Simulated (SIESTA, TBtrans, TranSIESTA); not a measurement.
## Green-function transport: two Pt(100) faces with their outer planes 2.6 Å apart, first of a series

How does the conductance change along a series of junctions, the first being two Pt(100) faces with their outer planes 2.6 Å apart? The current runs along the third cell vector; the first and last atoms are layers of the leads.

Calculated with SIESTA 5.4.2, TranSIESTA 5.4.2 and TBtrans 5.4.2; PBE, numerical atomic orbitals (DZP), PseudoDojo norm-conserving files converted to PSML; Green functions with half-infinite leads, in the first sound run; inputs show where later runs differ.

## Step 1: The structure

The cell holds 12 atoms: 12 Pt. Cell: a = 2.807 Å, b = 2.807 Å, c = 24.435 Å, α = 90.0°, β = 90.0°, γ = 90.0°. Regions: left electrode layer, 4 atoms (4 Pt); scattering region, 4 atoms (4 Pt); right electrode layer, 4 atoms (4 Pt). The structure's axis is c.

Structure file:

```xyz
12
Lattice="2.8072 0.0000 0.0000 0.0000 2.8072 0.0000 0.0000 0.0000 24.4350" Properties=species:S:1:pos:R:3 pbc="T T T"
Pt    0.0000    0.0000    0.9925
Pt    1.4036    1.4036    2.9775
Pt    0.0000    0.0000    4.9625
Pt    1.4036    1.4036    6.9475
Pt    0.0000    0.0000    8.9325
Pt    1.4036    1.4036   10.9175
Pt    0.0000    0.0000   13.5175
Pt    1.4036    1.4036   15.5025
Pt    0.0000    0.0000   17.4875
Pt    1.4036    1.4036   19.4725
Pt    0.0000    0.0000   21.4575
Pt    1.4036    1.4036   23.4425
```

## Step 2: One principal layer of the lead

First the electrode alone: a periodic run of one principal layer, saved for the self-energies. Its Fermi level is the reference for all that follows.

File ELEC.fdf:

```
SystemLabel ELEC
NumberOfAtoms 4
NumberOfSpecies 1
%block ChemicalSpeciesLabel
  1 78 Pt
%endblock ChemicalSpeciesLabel
LatticeConstant 1.0 Ang
%block LatticeVectors
  2.807214 0.000000 0.000000
  0.000000 2.807214 0.000000
  0.000000 0.000000 7.940000
%endblock LatticeVectors
AtomicCoordinatesFormat Ang
%block AtomicCoordinatesAndAtomicSpecies
  0.000000 0.000000 0.992500 1
  1.403607 1.403607 2.977500 1
  0.000000 0.000000 4.962500 1
  1.403607 1.403607 6.947500 1
%endblock AtomicCoordinatesAndAtomicSpecies
XC.Functional GGA
XC.Authors PBE
PAO.BasisSize DZP
PAO.EnergyShift 0.01 Ry
PAO.SplitNorm 0.15
Mesh.Cutoff 300 Ry
ElectronicTemperature 300 K
Spin non-polarized
MaxSCFIterations 200
SCF.MustConverge true
SCF.DM.Tolerance 0.0001
SCF.H.Tolerance 0.001 eV
SCF.Mixer.Method Pulay
SCF.Mixer.Weight 0.05
SCF.Mixer.History 10
WriteMullikenPop 1
%block kgrid.MonkhorstPack
  10 0 0 0.0
  0 10 0 0.0
  0 0 12 0.0
%endblock kgrid.MonkhorstPack
Diag.ParallelOverK true
TS.HS.Save true
TS.DE.Save true
```

Started as:

```bash
> OMP_NUM_THREADS=1 mpirun -n 8 siesta ELEC.fdf > s0.lead.out
```

Output:

```text
[set-up: chosen lines alone; mixer, timer, moment and ruler lines and repeats of a warning are left out throughout]
                           *  WELCOME TO SIESTA  *
reinit: Reading from file ELEC.fdf
reinit: System Label: ELEC
Semicore shell(s) with  8 electrons included in the valence for Pt
%block PAO.Basis                 # Define Basis set
# WARNING: This information might be incomplete!
Pt                    5                    # Species label, number of l-shells
 n=5   0   1                         # n, l, Nzeta
   2.496
   1.000
 n=6   0   2                         # n, l, Nzeta
   6.393      4.658
   1.000      1.000
 n=5   1   1                         # n, l, Nzeta
   2.949
   1.000
 n=6   1   1                         # n, l, Nzeta
   6.393
   1.000
 n=5   2   2                         # n, l, Nzeta
   4.859      3.270
   1.000      1.000
%endblock PAO.Basis
siesta: System type = bulk
initatomlists: Number of atoms, orbitals, and projectors:      4    76   128
redata: Spin configuration                          = none
redata: Mesh Cutoff                                 =   300.0000 Ry
redata: Max. number of SCF Iter                     =      200
Total number of electrons:    72.000000
siesta: k-grid: Number of k-points = 660
Attempting to read DM from file... Failed...
InitMesh: MESH = 30 x 30 x 90 = 81000
InitMesh: Mesh cutoff (required, used) =   300.000   315.641 Ry
[...]
iscf     Eharris(eV)        E_KS(eV)     FreeEng(eV)     dDmax    Ef(eV) dHmax(eV)
   scf:    1   -14185.444964   -14201.009647   -14201.024335  1.023516  0.443747  9.494283
   scf:    2   -14204.487271   -14202.774156   -14202.789036  0.077497  0.191435  8.511179
   scf:    3   -14213.136028   -14209.918439   -14209.934255  0.586741 -2.035265  0.084728
   scf:    4   -14209.923016   -14209.921900   -14209.937530  0.010977 -1.990845  0.110233
   scf:    5   -14209.922778   -14209.922405   -14209.938097  0.010422 -2.058619  0.013811
   scf:    6   -14209.922431   -14209.922437   -14209.938103  0.002106 -2.047892  0.018491
   scf:    7   -14209.922445   -14209.922442   -14209.938117  0.000867 -2.054437  0.007057
mix: Pulay -- inversion failed, > SVD [rank/size] 3 / 6
   scf:    8   -14209.922436   -14209.922440   -14209.938121  0.000492 -2.056850  0.000624
   scf:    9   -14209.922441   -14209.922440   -14209.938121  0.000022 -2.056708  0.000338
SCF Convergence by DM+H criterion
max |DM_out - DM_in|         :     0.0000220764
max |H_out - H_in|      (eV) :     0.0003380398
SCF cycle converged after 9 iterations
[...]
siesta: E_KS(eV) =           -14209.9224
[...]
Max    0.003347    constrained
[...]
siesta: Final energy (eV):
siesta:  Band Struct. =   -2335.916984
siesta:       Kinetic =    4050.746366
siesta:       Hartree =    2127.652995
siesta:         Edftu =       0.000000
siesta:       Eso     =       0.000000
siesta:    Ext. field =       0.000000
siesta:         Exch. =   -2427.995053
siesta:         Corr. =    -156.971126
siesta:     Bulk bias =       0.000000
siesta:   Exch.-corr. =   -2584.966179
siesta:  Ion-electron =   -8788.997827
siesta:       Ion-ion =   -9014.357795
siesta:       Ekinion =       0.000000
siesta: D3 dispersion =       0.000000
siesta:         Total =  -14209.922440
siesta:         Fermi =      -2.056708
[...]
WARNING: BASIS_ENTHALPY and BASIS_HARRIS_ENTHALPY files are deprecated. They will be removed in future releases.
[...]
Mulliken Atomic Populations:
Atom #   charge [q] valence [e]  Species
     1     0.000000   18.000000  Pt
     2    -0.000000   18.000000  Pt
     3     0.000000   18.000000  Pt
     4    -0.000000   18.000000  Pt
--------------------
 Total    -0.000000
[...]
Job completed
Job completed
```

The job ended after 7.1 s (8 MPI ranks of AMD EPYC 7B13 (Zen 3), shared host; peak memory 1.3 GiB).

This step gave:

```yaml
free_energy: -14209.9381 eV
fermi_energy: -2.057 eV
orbitals: 76
largest_coupling_past_the_next_principal_layer: 0 eV
```

SIESTA lists orbital radii in bohr. The longest on the lead's atoms, 6.39 bohr, is 3.38 Å, so two such orbitals overlap up to 6.77 Å; the nearest atoms of layers two apart are 10.12 Å apart. The projectors of the pseudopotentials let the Hamiltonian reach a little farther than the overlap.

The open system couples each principal layer to its neighbours alone. The stored Hamiltonian has no element past the next layer.

## Step 3: Self-consistent junction, 0 V, case gap 2.6 Å

This step: PBE, numerical atomic orbitals (DZP), PseudoDojo norm-conserving files converted to PSML; open system by non-equilibrium Green functions (TranSIESTA 5.4.2).

The scattering region is made self-consistent with the leads attached; the density comes from a contour in the complex plane, and the charge is free to flow in or out.

File DEV.fdf:

```
SystemLabel DEV
NumberOfAtoms 12
NumberOfSpecies 1
%block ChemicalSpeciesLabel
  1 78 Pt
%endblock ChemicalSpeciesLabel
LatticeConstant 1.0 Ang
%block LatticeVectors
  2.807214 0.000000 0.000000
  0.000000 2.807214 0.000000
  0.000000 0.000000 24.435000
%endblock LatticeVectors
AtomicCoordinatesFormat Ang
%block AtomicCoordinatesAndAtomicSpecies
  0.000000 0.000000 0.992500 1
  1.403607 1.403607 2.977500 1
  0.000000 0.000000 4.962500 1
  1.403607 1.403607 6.947500 1
  0.000000 0.000000 8.932500 1
  1.403607 1.403607 10.917500 1
  0.000000 0.000000 13.517500 1
  1.403607 1.403607 15.502500 1
  0.000000 0.000000 17.487500 1
  1.403607 1.403607 19.472500 1
  0.000000 0.000000 21.457500 1
  1.403607 1.403607 23.442500 1
%endblock AtomicCoordinatesAndAtomicSpecies
XC.Functional GGA
XC.Authors PBE
PAO.BasisSize DZP
PAO.EnergyShift 0.01 Ry
PAO.SplitNorm 0.15
Mesh.Cutoff 300 Ry
ElectronicTemperature 300 K
Spin non-polarized
MaxSCFIterations 200
SCF.MustConverge true
SCF.DM.Tolerance 0.002
SCF.H.Tolerance 0.03 eV
TS.SCF.DM.Tolerance 0.0001
TS.SCF.H.Tolerance 2.205e-04 Ry
SCF.Mixer.Method Pulay
SCF.Mixer.Weight 0.05
SCF.Mixer.History 10
WriteMullikenPop 1
%block kgrid.MonkhorstPack
  10 0 0 0.0
  0 10 0 0.0
  0 0 2 0.0
%endblock kgrid.MonkhorstPack
%block TS.Elecs
  Left
  Right
%endblock TS.Elecs
%block TS.Elec.Left
  HS ELEC.TSHS
  DM-init bulk
  chemical-potential Left
  semi-inf-direction -A3
  electrode-position 1
  bulk true
  Eta 0.0001 eV
  Out-of-core true
  tbt.Out-of-core false
%endblock TS.Elec.Left
%block TS.Elec.Right
  HS ELEC.TSHS
  DM-init bulk
  chemical-potential Right
  semi-inf-direction +A3
  electrode-position end -1
  bulk true
  Eta 0.0001 eV
  Out-of-core true
  tbt.Out-of-core false
%endblock TS.Elec.Right
%block TS.ChemPots
  Left
  Right
%endblock TS.ChemPots
%block TS.ChemPot.Left
  mu V/2
  contour.eq
    begin
      C-Left
      T-Left
    end
%endblock TS.ChemPot.Left
%block TS.Contour.C-Left
  part circle
  from -120.0 eV + V/2 to -10 kT + V/2
  points 40
  method g-legendre
%endblock TS.Contour.C-Left
%block TS.Contour.T-Left
  part tail
  from prev to inf
  points 10
  method g-fermi
%endblock TS.Contour.T-Left
%block TS.ChemPot.Right
  mu -V/2
  contour.eq
    begin
      C-Right
      T-Right
    end
%endblock TS.ChemPot.Right
%block TS.Contour.C-Right
  part circle
  from -120.0 eV - V/2 to -10 kT - V/2
  points 40
  method g-legendre
%endblock TS.Contour.C-Right
%block TS.Contour.T-Right
  part tail
  from prev to inf
  points 10
  method g-fermi
%endblock TS.Contour.T-Right
TS.Elecs.Neglect.Principal true
TS.Contours.Eq.Pole 2.5 eV
%block TS.Contours.nEq
  neq
%endblock TS.Contours.nEq
%block TS.Contour.nEq.neq
  part line
  from -|V|/2 - 5 kT to |V|/2 + 5 kT
  delta 0.02 eV
  method mid-rule
%endblock TS.Contour.nEq.neq
Diag.ParallelOverK true
SaveElectrostaticPotential true
DM.UseSaveDM true
SolutionMethod transiesta
TS.Voltage 0 eV
TS.SCF.dQ.Converge false
TS.Contours.nEq.Eta 0.005 eV
```

Started as:

```bash
> OMP_NUM_THREADS=1 mpirun -n 8 siesta DEV.fdf > s0.scf0.out
```

Output:

```text
[set-up: chosen lines alone; mixer, timer, moment and ruler lines and repeats of a warning are left out throughout]
                           *  WELCOME TO SIESTA  *
reinit: Reading from file DEV.fdf
reinit: System Label: DEV
Semicore shell(s) with  8 electrons included in the valence for Pt
# WARNING: This information might be incomplete!
siesta: System type = bulk
initatomlists: Number of atoms, orbitals, and projectors:     12   228   384
redata: Spin configuration                          = none
redata: Mesh Cutoff                                 =   300.0000 Ry
redata: Max. number of SCF Iter                     =      200
Total number of electrons:   216.000000
siesta: k-grid: Number of k-points = 116
Electrode: Left has very few k-points in the semi-infinite direction, at least 20 is recommended.
ts: Voltage                                         =    0.0000 Volts
ts: Electronic temperature                          =  300.000000 K
ts: Solution method                                 =    BTD
ts:           >> Electrodes <<
ts: >> Left
ts:   Semi-infinite direction for electrode         = negative wrt. E3
ts:   Chemical shift                                =    0.000000 eV
ts:   Electronic temperature                        =  300.000000 K
ts:   Bulk H, S in electrode region                 =    T
ts: >> Right
ts:   Semi-infinite direction for electrode         = positive wrt. E3
ts:   Chemical shift                                =    0.000000 eV
ts:   Electronic temperature                        =  300.000000 K
ts:   Bulk H, S in electrode region                 =    T
ts:            >> Residual contour <<
ts:    Number of poles                              =   16
ts:          >> Equilibrium contour <<
 Left principal cell is perfect!
 Right principal cell is perfect!
Attempting to read DM, EDM from TSDE file... Failed...
Attempting to read DM from file... Failed...
transiesta: Initialization run using siesta
InitMesh: MESH = 30 x 30 x 256 = 230400
InitMesh: Mesh cutoff (required, used) =   300.000   303.359 Ry
[...]
iscf     Eharris(eV)        E_KS(eV)     FreeEng(eV)     dDmax    Ef(eV) dHmax(eV)
   scf:    1   -42444.840398   -42564.758674   -42564.812229  1.149190  0.379646 77.763266
   scf:    2   -37334.528450   -40998.487125   -40998.506616  0.969974  2.163053594.277001
   scf:    3   -43141.691591   -42452.799988   -42452.842970  0.631919  0.300964188.628358
   scf:    4   -40027.265359   -41952.007122   -41952.023833  0.606941 -1.468297363.609868
   scf:    5   -42715.917661   -42395.451947   -42395.485280  0.249295 -0.684847208.032180
   scf:    6   -40566.832636   -41630.451316   -41630.475458  0.617262 -3.492412447.940644
   scf:    7   -42390.587412   -42037.138171   -42037.164564  0.155201 -3.088369342.353802
   scf:    8   -42803.464079   -42516.200558   -42516.244953  0.216265 -2.983519141.925021
   scf:    9   -41947.138734   -42272.330554   -42272.366904  0.225612 -3.175018277.640060
   scf:   10   -42420.085034   -42602.802688   -42602.855815  0.296131 -2.593353 56.288676
   scf:   11   -42581.198325   -42592.994066   -42593.047757  0.024765 -2.546969 73.759658
   scf:   12   -42578.017646   -42585.773929   -42585.827546  0.014170 -2.522146 82.950686
   scf:   13   -42617.352451   -42602.818668   -42602.871858  0.025940 -2.567965 61.894974
   scf:   14   -42616.236194   -42609.901007   -42609.954051  0.015075 -2.615897 50.551813
   scf:   15   -42533.402498   -42580.445704   -42580.497437  0.093919 -2.545891 96.516874
   scf:   16   -42590.612979   -42624.769603   -42624.820330  0.119537 -2.844364 28.955965
   scf:   17   -42626.414267   -42628.434315   -42628.486033  0.037338 -2.771825  5.471360
   scf:   18   -42628.298998   -42628.423983   -42628.475637  0.009277 -2.775388  7.271634
   scf:   19   -42629.111339   -42628.999418   -42629.049981  0.025340 -2.758439  0.705785
   scf:   20   -42629.000475   -42629.002461   -42629.052954  0.001737 -2.755779  1.192785
   scf:   21   -42629.003567   -42629.004340   -42629.054772  0.001630 -2.749958  1.379143
   scf:   22   -42629.012203   -42629.012796   -42629.063246  0.002272 -2.742202  0.096144
   scf:   23   -42629.012130   -42629.012643   -42629.063056  0.001027 -2.739973  0.220318
   scf:   24   -42629.012920   -42629.012961   -42629.063396  0.000831 -2.743556  0.043291
[... further lines left out ...]
ts-q:    71.338    71.307     0.705    71.307     0.698  0.486E-01
ts-scf:    4   -52445.944145   -52445.330091   -52445.330091  0.010262 -2.745153  2.123584
ts-q:    71.316    71.307     0.697    71.307     0.707  0.270E-01
ts-scf:    5   -52445.242586   -52445.300744   -52445.300744  0.003346 -2.745153  1.097920
ts-q:    71.306    71.307     0.694    71.307     0.697  0.520E-02
ts-scf:    6   -52444.578468   -52444.946484   -52444.946484  0.003611 -2.745153  0.321189
ts-q:    71.301    71.307     0.693    71.307     0.692 -0.621E-02
ts-scf:    7   -52444.565358   -52444.760482   -52444.760482  0.002540 -2.745153  0.212575
ts-q:    71.303    71.307     0.696    71.307     0.697  0.300E-02
ts-scf:    8   -52445.079067   -52444.917657   -52444.917657  0.002536 -2.745153  0.111921
ts-q:    71.297    71.307     0.694    71.307     0.690 -0.120E-01
ts-scf:    9   -52444.480369   -52444.705529   -52444.705529  0.002677 -2.745153  0.453467
ts-q:    71.303    71.307     0.697    71.307     0.699  0.590E-02
ts-scf:   10   -52445.450356   -52445.074817   -52445.074817  0.002977 -2.745153  0.191650
ts-q:    71.301    71.307     0.695    71.307     0.694 -0.325E-02
ts-scf:   11   -52444.721742   -52444.901402   -52444.901402  0.001695 -2.745153  0.124856
ts-q:    71.299    71.307     0.695    71.307     0.694 -0.374E-02
ts-scf:   12   -52444.898070   -52444.899900   -52444.899900  0.000322 -2.745153  0.151821
ts-q:    71.301    71.307     0.696    71.307     0.695 -0.747E-03
ts-scf:   13   -52444.957716   -52444.927967   -52444.927967  0.000300 -2.745153  0.048495
ts-q:    71.302    71.307     0.696    71.307     0.696  0.231E-03
ts-scf:   14   -52444.963507   -52444.945469   -52444.945469  0.000273 -2.745153  0.001804
ts-q:    71.301    71.307     0.696    71.307     0.696  0.220E-03
ts-scf:   15   -52444.945405   -52444.945440   -52444.945440  0.000010 -2.745153  0.001024
SCF Convergence by DM+H criterion
max |DM_out - DM_in|         :     0.0000098028
max |H_out - H_in|      (eV) :     0.0010236892
     Q(TS) - Q(dev)          :     0.0002199047
SCF cycle converged after 15 iterations
[...]
siesta: E_KS(eV) =           -42629.0818
[...]
Max    1.485811    constrained
[...]
Max    1.485811    constrained
[...]
transiesta: Charge distribution, target =    216.00000
Total charge                  [Q]  :    216.00022
Device                        [D]  :     71.30150
Left                          [E1] :    71.30736
Left                 / device [C1] :     0.69568
Right                         [E2] :    71.30736
Right                / device [C2] :     0.69568
Other                         [O]  :      0.69264
Excess charge                [dQ]  :  2.19905E-04
[...]
siesta: Final energy (eV):
siesta:  Band Struct. =   -7139.833532
siesta:       Kinetic =   12148.882403
siesta:       Hartree =    7042.422181
siesta:         Edftu =       0.000000
siesta:       Eso     =       0.000000
siesta:    Ext. field =       0.000000
siesta:         Exch. =   -7282.127876
siesta:         Corr. =    -470.213397
siesta:     Bulk bias =       0.000000
siesta:   Exch.-corr. =   -7752.341273
siesta:  Ion-electron =  -27818.121795
siesta:       Ion-ion =  -26249.923364
siesta:       Ekinion =       0.000000
siesta: D3 dispersion =       0.000000
siesta:         Total =  -42629.081848
ts:         E-dN  =       0.000000
ts:     Band Stru =   -2371.846861
ts:       Kinetic =    4056.473923
ts:      Ion-elec =  -29541.576906
ts:         Total =  -52444.945440
siesta:         Fermi =      -2.745153
siesta: Atomic forces (eV/Ang):
siesta:      1    0.000000   -0.000000   -0.002451
siesta:      2   -0.000000   -0.000000    0.003417
siesta:      3    0.000000   -0.000000    0.049530
siesta:      4   -0.000000   -0.000000    0.211874
siesta:      5   -0.000000    0.000000   -0.102229
siesta:      6    0.000000   -0.000000    1.485811
siesta:      7    0.000000   -0.000000   -1.485791
siesta:      8   -0.000000    0.000000    0.102313
siesta:      9   -0.000000   -0.000000   -0.211976
siesta:     10    0.000000   -0.000000   -0.049479
siesta:     11   -0.000000    0.000000   -0.003444
siesta:     12   -0.000000   -0.000000    0.002424
siesta: ----------------------------------------
siesta:    Tot    0.000000   -0.000000   -0.000000
[...]
WARNING: BASIS_ENTHALPY and BASIS_HARRIS_ENTHALPY files are deprecated. They will be removed in future releases.
[...]
Mulliken Atomic Populations:
Atom #   charge [q] valence [e]  Species
     1     0.000000   18.000000  Pt
     2    -0.000000   18.000000  Pt
     3    -0.000066   18.000066  Pt
     4    -0.001453   18.001453  Pt
     5    -0.052406   18.052406  Pt
     6     0.053817   17.946183  Pt
     7     0.053823   17.946177  Pt
     8    -0.052414   18.052414  Pt
     9    -0.001456   18.001456  Pt
    10    -0.000066   18.000066  Pt
    11    -0.000000   18.000000  Pt
    12    -0.000000   18.000000  Pt
--------------------
 Total    -0.000220
[...]
Job completed
Job completed
```

Elapsed: 62 s, on 8 MPI ranks; peak memory 1.5 GiB.

Numbers from this step:

```
orbitals                         : 228
excess charge of the open region : 2.20e-4 e
```

The open region is not held to a fixed charge; it ends 2.2e-4 electron over neutrality, which is small. The largest force on an atom between the electrode layers and over 3 Å from them is 1.5 eV/Å, so this geometry lies well off its minimum at this level.

(Part 1 of 4 ends here.)

[Logs are printed without paths, hosts, clocks, repeated set-up lines and the standing remarks that a program may print on its own settings, such as how far it seeks lower states.]

[Hosts, paths, dates, database ids (printed as entryN), source tags and the programs' standing remarks are cut or masked in the printed files.]

[The hand estimate by Mott's formula is printed only where it lies within 25 % of the full integral.]
